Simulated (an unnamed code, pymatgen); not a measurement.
## What does Ag₂BiRuO₄ look like in a diffractometer?

Space group I-4m2 (no. 119), a = 4.5673 Å, c = 10.7808 Å.

| site | atom | x | y | z |
| --- | --- | --- | --- | --- |
| 2c | Bi | 0 | 1/2 | 1/4 |
| 2d | Ag | 1/2 | 0 | 1/4 |
| 2b | Ag | 1/2 | 1/2 | 0 |
| 2a | Ru | 0 | 0 | 0 |
| 4e | O | 1/2 | 1/2 | 0.3143 |
| 4f | O | 0 | 1/2 | 0.4736 |

The structure is made up (other elements in a known structure type) and was relaxed with DFT (PBE) in that symmetry; it need not be stable.

Q: Which lines appear with Co Kα (mean) X-rays, λ = 1.79026 Å between 5° and 75°, and how strong are they (lines of intensity 0.5 or more; no thermal factor)?

```csv
2θ (°),d (Å),I,hkl
19.118,5.3904,4.4,002
24.579,4.2055,11.9,101
32.182,3.2296,3.4,110
36.957,2.8242,3.5,103
37.702,2.7704,100.0,112
38.795,2.6952,31.6,004
46.154,2.2837,44.6,200
50.389,2.1027,1.9,202
51.263,2.0693,3.2,114
52.979,2.0069,3.5,211
54.656,1.9498,2.3,105
60.541,1.7758,2.0,213
61.829,1.7423,32.6,204
67.329,1.6148,14.3,220
69.513,1.5701,21.9,116
70.714,1.5469,0.8,222
72.853,1.5075,0.8,301
74.265,1.4828,2.0,215
```

The strongest lines are 112 at 37.70°, 200 at 46.15° and 204 at 61.83°. Calculated with pymatgen: kinematic powder X-ray diffraction, neutral independent atoms without anomalous dispersion, Lorentz-polarisation factor of an unpolarised beam without monochromator.

Intensity goes as |F|² × multiplicity × Lorentz-polarisation factor, with F = Σ f exp(−B s²) × Σ exp 2πi(hx + ky + lz) over the elements, s = sin θ/λ (f in electrons):

| hkl | s (Å⁻¹) | Bi: f·T × phase sum | Ag: f·T × phase sum | Ru: f·T × phase sum | O: f·T × phase sum | abs F | m | LP | I |
| --- | --- | --- | --- | --- | --- | --- | --- | --- | --- |
| 112 | 0.180 | 71.84 × (2.00) | 39.35 × (4.00) | 36.05 × (2.00) | 5.96 × (-6.54) | 334.2 | 8 | 16.5 | 100.0 |
| 202 | 0.238 | 67.17 × (-2.00) | 35.90 × (0.00) | 33.04 × (2.00) | 5.00 × (1.02) | 63.2 | 8 | 8.6 | 1.9 |
| 103 | 0.177 | 72.13 × (0.00-2.00i) | 39.56 × (-2.00+2.00i) | 36.25 × (2.00) | 6.01 × (-3.75+1.91i) | 61.1 | 8 | 17.2 | 3.5 |

For 112, |F| is 79 % of what all atoms in phase would give; for 103 it is 14 %.

Give the powder pattern for neutrons of λ = 1.622 Å, 2θ from 0° to 65° (lines of intensity 1 or more; no thermal factor).

```csv
2θ (°),d (Å),I,hkl
22.238,4.2055,13.3,101
33.376,2.8242,12.1,103
34.044,2.7704,8.0,112
35.024,2.6952,34.6,004
41.603,2.2837,100.0,200
46.148,2.0693,8.1,114
47.671,2.0069,6.5,211
49.157,1.9498,15.1,105
53.662,1.7968,2.3,006
54.349,1.7758,10.3,213
55.481,1.7423,62.3,204
60.295,1.6148,54.0,220
62.197,1.5701,35.9,116
```

The strongest lines are 200 at 41.60°, 204 at 55.48° and 220 at 60.30°. Calculated with pymatgen: kinematic powder neutron diffraction, constant wavelength, bound coherent scattering lengths of natural elements, Lorentz factor 1/(sin² θ cos θ), nuclear scattering alone.

Scattering powers: Bi Z = 83, b = 8.532 fm, Ag Z = 47, b = 5.922 fm, Ru Z = 44, b = 7.03 fm and O Z = 8, b = 5.803 fm.

Among the lines of one family that both lists hold, without thermal factors and against the in-phase sum, |F| of 105 gains most on going from X-rays to neutrons (I = 2.3 with X-rays, 15.1 with neutrons) and that of 112 loses most (100.0 and 8.0); the two scales and wavelengths differ, so compare d, not 2θ.

Wall times of the underlying runs (Ag2BiRuO4), all on 4 threads of Arm Neoverse V1, shared host:

| program | run | level | atoms | k-mesh | cutoff | wall time |
| --- | --- | --- | --- | --- | --- | --- |
| pymatgen | X-ray powder pattern | – | – | – | – | 1.8 s |
| pymatgen | neutron powder pattern | – | – | – | – | 2 s |
| unnamed code | cell relaxation | PBE | 8 | 8×8×8 | 420 eV | 2.2 min |

[Logs are printed without paths, hosts, clocks, repeated set-up lines and the standing remarks that a program may print on its own settings, such as how far it seeks lower states.]

[A formula made up here can match a known compound.]
